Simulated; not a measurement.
# Simulated STM of Rh(100)-c(2x2)-Pb surface alloy, part 3 of 3

What would an STM show on Rh(100)-c(2x2)-Pb surface alloy at several biases?

Plane-wave DFT, LDA, built-in PAW (the session's first sound run).

So far, work function, upper face (eV): step 2 (relaxation) 4.41.

## Step 3: Band densities for the images (continued)

Level of this step: plane-wave DFT, LDA, built-in PAW; Tersoff-Hamann images.

Projected DOS per atom over height of the atomic layer and energy from the Fermi level. Layers: Rh2 Rh2 Rh2 Rh Pb from below.

Values in states/eV, 22 rows by 5 columns, each cell a mean:
```
0.11 0.15 0.17 0.22 0.49
0.18 0.18 0.26 0.18 0.65
0.22 0.22 0.24 0.16 0.70
0.20 0.23 0.21 0.20 0.80
0.23 0.25 0.22 0.21 0.65
0.29 0.31 0.27 0.32 0.71
0.41 0.29 0.31 0.47 0.65
0.78 0.73 0.81 0.52 0.57
1.81 1.80 1.47 0.77 0.40
1.60 1.55 1.36 1.13 0.52
2.17 1.50 1.26 1.87 0.44
2.61 1.25 1.53 1.56 0.28
1.96 1.09 1.61 3.14 0.35
2.19 1.09 1.06 1.86 0.27
2.04 0.90 1.06 1.73 0.46
1.68 1.27 1.49 1.56 0.47
1.82 2.11 1.76 1.60 0.59
1.39 1.37 1.91 2.27 0.72
1.33 1.23 1.92 2.63 0.87
1.41 1.39 1.25 1.14 0.55
1.01 1.26 0.98 0.37 0.27
0.84 1.61 1.22 0.30 0.22
```
Columns: height of the atomic layer (Å) from 8.5 to 14.6 (not evenly spaced); rows upwards: energy from the Fermi level (eV) from -4.97 to 3.92.

Band density in the ca plane at fractional y = 0.500, with atoms of Rh and Pb within 0.2 Å of it.

Ten steps, logarithmic in the rise over the least value, from '0' (0.00 × 1e-2 Å⁻³) to '9' (4.82 × 1e-2 Å⁻³), each cell a mean:
```
01357899741013688875211111100000000000000000
01235677422332357653211222110000000000000000
01123443225764224432222233210000000000000000
00112211257986411111212223221000000000000000
00111101379998620011112223321000000000000000
00111111368998520111112223321000000000000000
00122332246875222222222223211000000000000000
01234565323542246543212222210000000000000000
01246788631112567764211111110000000000000000
01358999851003799985310111100000000000000000
```
Columns run along c (16.0 Å, from fractional 0.27 to 0.97 of the cell), rows up along a (3.8 Å). Atoms in or near the plane, at fractional coordinates: Rh at (0.37, 0.00), Rh at (0.45, 0.50), Rh at (0.53, 0.00), Pb at (0.63, 0.50).

Band density in the ca plane at fractional y = 0.500, with atoms of Rh and Pb within 0.2 Å of it.

Values in Å⁻³, 6 rows by 16 columns, each cell a mean:
```
0.01 0.09 0.32 0.04 0.01 0.10 0.14 0.01 0.00 0.00 0.00 0.00 0.00 0.00 0.00 0.00
0.00 0.02 0.05 0.03 0.07 0.02 0.03 0.01 0.01 0.01 0.00 0.00 0.00 0.00 0.00 0.00
0.00 0.01 0.01 0.12 0.28 0.03 0.00 0.00 0.01 0.01 0.00 0.00 0.00 0.00 0.00 0.00
0.00 0.01 0.01 0.08 0.21 0.02 0.01 0.00 0.01 0.01 0.00 0.00 0.00 0.00 0.00 0.00
0.00 0.04 0.12 0.02 0.03 0.03 0.05 0.01 0.01 0.01 0.00 0.00 0.00 0.00 0.00 0.00
0.01 0.12 0.41 0.06 0.01 0.16 0.20 0.01 0.00 0.00 0.00 0.00 0.00 0.00 0.00 0.00
```
Columns run along c (16.0 Å, from fractional 0.27 to 0.97 of the cell), rows up along a (3.8 Å). Atoms in or near the plane, at fractional coordinates: Rh at (0.37, 0.00), Rh at (0.45, 0.50), Rh at (0.53, 0.00), Pb at (0.63, 0.50).

Band density in the ca plane at fractional y = 0.500, with atoms of Rh and Pb within 0.2 Å of it.

Ten steps, logarithmic in the rise over the least value, from '0' (0.0 Å⁻³) to '9' (1.2 Å⁻³), each cell a mean:
```
01247899741012588874200111000000000000000000
01235787532222367753111111000000000000000000
00123454334553234432111111100000000000000000
00112222246776321221101211100000000000000000
00011111368888521111002211100000000000000000
00111221357887421111102211100000000000000000
00122333235664223322111111100000000000000000
01134676422332346542111111100000000000000000
01246898641112578764101111000000000000000000
01357999852003689874200010000000000000000000
```
Columns run along c (16.0 Å, from fractional 0.27 to 0.97 of the cell), rows up along a (3.8 Å). Atoms in or near the plane, at fractional coordinates: Rh at (0.37, 0.00), Rh at (0.45, 0.50), Rh at (0.53, 0.00), Pb at (0.63, 0.50).

By hand: a state at energy E under a flat barrier decays with κ = 0.512 √(barrier in eV) Å⁻¹. For the window at +0.1 V the mean barrier is 4.40 − (+0.05) = 4.35 eV, so κ = 1.07 Å⁻¹ for states at the zone centre; the fit gives 1.18 Å⁻¹. It is larger, as for states with momentum along the surface, which decay faster.

Over the biases and setpoints the corrugation runs from 0.044 to 0.23 Å.

## Step 4: The same run with other settings

A run with a changed input: it repeats the earlier run that gave the images with kpoints.mp_grid.grid from [16, 16, 1] to [4, 4, 1]; its output block differs too.

The input, input.yaml:

```yaml
crystal:
  lattice:
    - [3.8, 0.0, 0.0]
    - [0.0, 3.8, 0.0]
    - [0.0, 0.0, 23.064]
  atoms:
    - { symbol: Rh, position: [0.0, 0.5, 0.3685397156] }
    - { symbol: Rh, position: [0.5, 0.0, 0.3685397156] }
    - { symbol: Rh, position: [0.0, 0.0, 0.4509191814] }
    - { symbol: Rh, position: [0.5, 0.5, 0.4509191814] }
    - { symbol: Rh, position: [0.0, 0.5, 0.5294569041] }
    - { symbol: Rh, position: [0.5, 0.0, 0.5294569041] }
    - { symbol: Rh, position: [0.0, 0.0, 0.61087439] }
    - { symbol: Pb, position: [0.5, 0.5, 0.6312391159] }
kpoints:
  mp_grid: { grid: [4, 4, 1] }
hamiltonian:
  xc: lda
scf:
  occupations: { method: fermi_dirac, width: 0.05 }
  convergence: { dr2_threshold: 1.0e-09 }
  n_extra_bands: 18
efield:
  axis: 3
  dipole_correction: true
  ramp_position: 0.97
  ramp_width: 0.06
output:
  band_densities: [{ e_range: [-0.5, 0] }, { e_range: [0, 0.5] }]
  write_potential: true
  write_density: true
  volumetric_format: npy
```

Command:

```sh
$ dft run input.yaml --threads 2 --pin off --max-ram 3072MiB --backend cpu --events-out ev --progress --plain --runs-dir out
```

Numbers of over 12 decimals in the logs are rounded to 6 here.

The log of the run:

```text
[...]
Crystal: 8 atoms, lattice volume = 333.044 Å³
Basis set: ecut = 420 eV, 6501 PW (Γ)
Bands: 85, of which v1, the nominal top of the filled ones, is band 67 counted from 1 (66 counted from 0)
Symmetry: 8 space group operations
[...]
k-points: 6 of 16
[...]
SCF iter   1: F=—  HF=-55549.384299 eV  |F-HF|=—  |Δ(HF+E_count)|=         —  Δρ=1.55e-2  dr2=5.71e0  ethr=1.77e-3  p=0.089 e·Å  D=4.82e-2 V/Å  ΔV_dip=-1.11 eV  dr2_dipole=1.55e0  V_vac-E_F(+/−)=3.89/5.01 eV  ⟨swp⟩=9.0  Hψ=2572  notcnv=0  defer=14
[...]
SCF iter  13: F=-55549.186062 eV  HF=-55549.186062 eV  |F-HF|=1.83e-9  |Δ(HF+E_count)|=   1.60e-8  Δρ=1.81e-7  dr2=1.81e-10  ethr=1.00e-12  p=0.087 e·Å  D=4.72e-2 V/Å  ΔV_dip=-1.09 eV  dr2_dipole=6.61e-11  V_vac-E_F(+/−)=4.37/5.45 eV  ⟨swp⟩=14.8  Hψ=1988  notcnv=0
SCF 1 converged in 13 iterations: F = -55549.186062 eV  dr2 = 1.81e-10
[...]
SCF converged after 13 iterations
Free energy (F): -55549.186062 eV
[...]
Internal energy: -55549.111769 eV  (E = F + TS)
E sigma→0 (E₀):  -55549.148916 eV
Entropy (-TS):   -0.074293 eV (-9.287 meV/atom)
Fermi energy:    4.252252 eV
Dipole field:    D = 0.047194 V/Å  (p = 0.086861 e·Å, saw-weighted, corrected)
Work function:   Φ+ = 4.3654 eV   Φ− = 5.4539 eV
[...]
--- Band table (eV; the first three rows and the last of 6) ---
  k-point 0: bands = [... 63 lower, 4.2238, 4.2659, 4.5850, 4.7990, 4.8130, 4.8130, 5.0643, 5.2628, ... 14 higher]
  k-point 1: bands = [... 63 lower, 3.7702, 4.0378, 4.0859, 4.2829, 4.4103, 4.4311, 4.6210, 4.7393, ... 14 higher]
  k-point 2: bands = [... 63 lower, 3.1866, 3.2207, 3.2352, 3.7091, 3.9947, 4.5029, 4.5506, 4.5684, ... 14 higher]
  k-point 5: bands = [... 63 lower, 3.9521, 4.0860, 4.3838, 4.3838, 4.5720, 4.7737, 4.9995, 4.9995, ... 14 higher]
--- Band densities, each state counted as filled ---
  window                                       electrons  max residual (eV)  cut levels
  e_range: [-0.5, 0]                            4.000000             2.9e-6           0
  e_range: [0, 0.5]                             6.875000             2.9e-5           0
```

It took 24 s on 2 threads of Arm Neoverse N1, shared host; peak memory 0.64 GiB.

| quantity | this run | earlier run | difference |
| --- | --- | --- | --- |
| work function, upper face (eV) | 4.365 | 4.399 | -0.033 |
| work function, lower face (eV) | 5.454 | 5.369 | 0.085 |
| dipole along the normal (e·Å) | 0.08686 | 0.07738 | 0.0095 |
| decay constant at -0.5 V (Å⁻¹) | 1.220 | 1.207 | 0.014 |
| corrugation at -0.5 V, setpoint from 3 Å (Å) | 0.2273 | 0.1603 | 0.067 |
| decay constant at +0.5 V (Å⁻¹) | 1.121 | 1.143 | -0.022 |
| corrugation at +0.5 V, setpoint from 3 Å (Å) | 0.1988 | 0.2271 | -0.028 |

What moves beyond 0.01 in its unit (for the dipole 0.5 % and 5e-5 e·Å, for corrugations under 0.1 Å a tenth of their size): dipole along the normal (+0.00948 e·Å), work function, lower face (+0.0854 eV), corrugation at -0.5 V, setpoint from 3 Å (+0.067 Å), work function, upper face (-0.0334 eV) and corrugation at +0.5 V, setpoint from 3 Å (-0.0282 Å), among others.

The change shows in the results, which are not taken further.

## Step 5: A changed input: efield.ramp_width = 0.15

Another changed input: it repeats the earlier run that gave the images with efield.ramp_width from 0.06 to 0.15; its output block differs too.

Changes to input.yaml since step 4:

```diff
@@ -15,3 +15,3 @@
 kpoints:
-  mp_grid: { grid: [4, 4, 1] }
+  mp_grid: { grid: [16, 16, 1] }
 hamiltonian:
@@ -26,3 +26,3 @@
   ramp_position: 0.97
-  ramp_width: 0.06
+  ramp_width: 0.15
 output:
```

The log of the run:

```text
[...]
Crystal: 8 atoms, lattice volume = 333.044 Å³
Basis set: ecut = 420 eV, 6501 PW (Γ)
Bands: 85, of which v1, the nominal top of the filled ones, is band 67 counted from 1 (66 counted from 0)
Symmetry: 8 space group operations
[...]
k-points: 45 of 256
[...]
SCF iter   1: F=—  HF=-55549.310595 eV  |F-HF|=—  |Δ(HF+E_count)|=         —  Δρ=1.49e-2  dr2=4.92e0  ethr=1.77e-3  p=0.090 e·Å  D=4.90e-2 V/Å  ΔV_dip=-1.13 eV  dr2_dipole=1.48e0  V_vac-E_F(+/−)=3.96/5.10 eV  ⟨swp⟩=8.6  Hψ=18816  notcnv=0  defer=130
[...]
SCF iter  12: F=-55549.140782 eV  HF=-55549.140782 eV  |F-HF|=3.68e-9  |Δ(HF+E_count)|=   2.24e-8  Δρ=2.69e-7  dr2=3.33e-10  ethr=1.00e-12  p=0.077 e·Å  D=4.20e-2 V/Å  ΔV_dip=-0.97 eV  dr2_dipole=2.28e-12  V_vac-E_F(+/−)=4.40/5.37 eV  ⟨swp⟩=14.8  Hψ=14683  notcnv=0
SCF 1 converged in 12 iterations: F = -55549.140782 eV  dr2 = 3.33e-10
[...]
SCF converged after 12 iterations
Free energy (F): -55549.140782 eV
[...]
Internal energy: -55549.056828 eV  (E = F + TS)
E sigma→0 (E₀):  -55549.098805 eV
Entropy (-TS):   -0.083954 eV (-10.494 meV/atom)
Fermi energy:    4.291848 eV
Dipole field:    D = 0.042042 V/Å  (p = 0.077378 e·Å, saw-weighted, corrected)
Work function:   Φ+ = 4.3989 eV   Φ− = 5.3685 eV
[...]
--- Band table (eV; the first three rows and the last of 45) ---
  k-point 0: bands = [... 63 lower, 4.3362, 4.3653, 4.6685, 4.9091, 4.9154, 4.9154, 5.2111, 5.3589, ... 14 higher]
  k-point 1: bands = [... 63 lower, 4.3128, 4.3823, 4.6316, 4.7339, 4.8935, 4.9111, 5.0923, 5.2685, ... 14 higher]
  k-point 2: bands = [... 63 lower, 4.2343, 4.4551, 4.5530, 4.6182, 4.7303, 4.9183, 4.9364, 5.0836, ... 14 higher]
  k-point 44: bands = [... 63 lower, 4.0270, 4.1115, 4.5038, 4.5038, 4.6686, 4.8652, 5.0828, 5.0828, ... 14 higher]
--- Band densities, each state counted as filled ---
  window                                       electrons  max residual (eV)  cut levels
  e_range: [-0.5, 0]                            5.531250             4.3e-6           0
  e_range: [0, 0.5]                             5.906250             4.6e-5           0
```

Wall time 3.2 min (2 threads); peak memory 1.5 GiB; 6.3 min of CPU time.

Numbers from this step:

| Property | Result |
| --- | --- |
| work function, lower face | 5.368 eV |
| step between the vacuum levels | -0.9696 eV |

Tip height over the top atom over a1 and a2. Constant current at the density 1.256e-04 e/Å^3, sample bias -0.5 V.

Values in Å, 12 rows by 16 columns, each cell a mean:
```
3.10 3.09 3.08 3.06 3.03 3.00 2.97 2.95 2.95 2.96 2.98 3.01 3.04 3.07 3.08 3.10
3.08 3.07 3.06 3.04 3.02 2.99 2.97 2.95 2.95 2.96 2.98 3.00 3.03 3.05 3.07 3.08
3.05 3.04 3.03 3.02 3.00 2.99 2.97 2.96 2.96 2.96 2.98 2.99 3.01 3.03 3.04 3.05
3.01 3.00 3.00 2.99 2.99 2.98 2.97 2.97 2.97 2.97 2.97 2.98 2.99 3.00 3.00 3.01
2.97 2.97 2.97 2.97 2.97 2.97 2.97 2.97 2.97 2.97 2.97 2.97 2.97 2.97 2.97 2.97
2.95 2.95 2.95 2.96 2.96 2.97 2.97 2.97 2.97 2.97 2.97 2.97 2.96 2.95 2.95 2.95
2.95 2.95 2.96 2.96 2.96 2.97 2.97 2.97 2.97 2.97 2.97 2.97 2.96 2.96 2.96 2.95
2.98 2.98 2.98 2.98 2.98 2.97 2.97 2.97 2.97 2.97 2.97 2.97 2.98 2.98 2.98 2.98
3.03 3.02 3.02 3.01 2.99 2.98 2.97 2.96 2.96 2.97 2.98 2.99 3.00 3.01 3.02 3.02
3.06 3.06 3.05 3.03 3.01 2.99 2.97 2.96 2.96 2.96 2.98 3.00 3.02 3.04 3.05 3.06
3.09 3.08 3.07 3.05 3.02 3.00 2.97 2.95 2.95 2.96 2.98 3.01 3.03 3.06 3.08 3.09
3.10 3.10 3.08 3.06 3.03 3.00 2.97 2.95 2.95 2.96 2.98 3.01 3.04 3.07 3.09 3.10
```
Columns: a1 from 0 to 0.963; rows upwards: a2 from 0 to 0.963.

Tip height over the top atom over a1 and a2. Constant current at the density 2.166e-04 e/Å^3, sample bias +0.5 V.

Ten even steps from '_' (2.90 Å) to '@' (3.13 Å):
```
======------::::....________________....::::------====
======------::::::......________......::::::------====
------------::::::::................::::::::----------
--------------::::::::::::::::::::::::::::------------
------------------------------------------------------
::::::::--------========================--------::::::
::::::::::----====++++++++****++++++++====----::::::::
....::::::--====++++******####******++++====--::::::..
......::::--==++++**######%%%%######**++++==--::::....
____....::--==++**####%%%%%%%%%%%%####**++==--::....__
____....::--==++**##%%%%@@@@@@@@%%%%##**++==--::....__
______..::--==++**##%%@@@@@@@@@@@@%%##**++==--::..____
______..::--==**##%%%%@@@@@@@@@@@@%%%%##**==--::..____
______..::--==**##%%%%@@@@@@@@@@@@%%%%##**==--::..____
______..::--==++**##%%@@@@@@@@@@@@%%##**++==--::..____
____....::--==++**##%%%%@@@@@@@@%%%%##**++==--::....__
____....::--==++**####%%%%%%%%%%%%####**++==--::....__
......::::--==++++**######%%%%######**++++==--::::....
....::::::--====++++******####******++++====--::::::..
::::::::::----====++++++++****++++++++====----::::::::
::::::::--------========================--------::::::
------------------------------------------------------
--------------::::::::::::::::::::::::::::------------
------------::::::::................::::::::----------
======------::::::......________......::::::------====
======------::::....________________....::::------====
======------::::....________________....::::------====
```
Columns: a1 from 0 to 0.963; rows upwards: a2 from 0 to 0.963.

| quantity | this run | earlier run | difference |
| --- | --- | --- | --- |
| work function, upper face (eV) | 4.399 | 4.399 | 2.9e-5 |
| work function, lower face (eV) | 5.368 | 5.369 | -8.2e-5 |
| dipole along the normal (e·Å) | 0.07738 | 0.07738 | -4.6e-6 |
| decay constant at -0.5 V (Å⁻¹) | 1.207 | 1.207 | -1.8e-6 |
| corrugation at -0.5 V, setpoint from 3 Å (Å) | 0.1603 | 0.1603 | 4.5e-8 |
| decay constant at +0.5 V (Å⁻¹) | 1.143 | 1.143 | -2.2e-6 |
| corrugation at +0.5 V, setpoint from 3 Å (Å) | 0.2271 | 0.2271 | -4.6e-7 |

Nothing in the table moves by 0.01 in its unit (for the dipole 0.5 % and 5e-5 e·Å).

## Step 6: What came out

| Property | Result |
| --- | --- |
| work function | 4.40 eV |
| filled states, sample bias -0.1 V, setpoint the mean density at 3 Å | corrugation 0.14 Å, highest over Pb |
| filled states, sample bias -0.1 V, setpoint the mean density at 4.5 Å | corrugation 0.051 Å, highest over Rh |
| filled states, sample bias -0.5 V, setpoint the mean density at 3 Å | corrugation 0.16 Å, highest over Rh |
| filled states, sample bias -0.5 V, setpoint the mean density at 4.5 Å | corrugation 0.14 Å, highest over Rh |
| filled states, sample bias -1 V, setpoint the mean density at 3 Å | corrugation 0.14 Å, highest over Rh |
| filled states, sample bias -1 V, setpoint the mean density at 4.5 Å | corrugation 0.10 Å, highest over Rh |
| empty states, sample bias +0.1 V, setpoint the mean density at 3 Å | corrugation 0.18 Å, highest over Rh |
| empty states, sample bias +0.1 V, setpoint the mean density at 4.5 Å | corrugation 0.14 Å, highest over Rh |
| empty states, sample bias +0.5 V, setpoint the mean density at 3 Å | corrugation 0.23 Å, highest over Pb |
| empty states, sample bias +0.5 V, setpoint the mean density at 4.5 Å | corrugation 0.044 Å, highest over Pb |
| empty states, sample bias +1 V, setpoint the mean density at 3 Å | corrugation 0.14 Å, highest over Pb |
| empty states, sample bias +1 V, setpoint the mean density at 4.5 Å | corrugation 0.055 Å, highest over Rh |

The bright spots lie over Pb or, by bias and height, over Rh in the filled states and over Rh or, by bias and height, over Pb in the empty states, with corrugations from 0.044 to 0.23 Å. Between 3 and 5 Å the density falls as exp(−2κz) with κ from 1.08 to 1.22 Å⁻¹, so the current drops by a factor of 8.7 to 11 per ångström. Windows of 0.1 eV or less hold few states of the mesh, so their images are sensitive to sampling. The Tersoff-Hamann model takes an s-wave tip and leaves out forces between tip and sample. The in-plane cell was held at the value typed in, not relaxed. Spin-orbit coupling is left out, which matters for the bands of elements this heavy.

[Logs are printed without paths, hosts, clocks, repeated set-up lines and the standing remarks that a program may print on its own settings, such as how far it seeks lower states.]

[Hosts, paths, dates, database ids (printed as entryN), source tags and the programs' standing remarks are cut or masked in the printed files.]
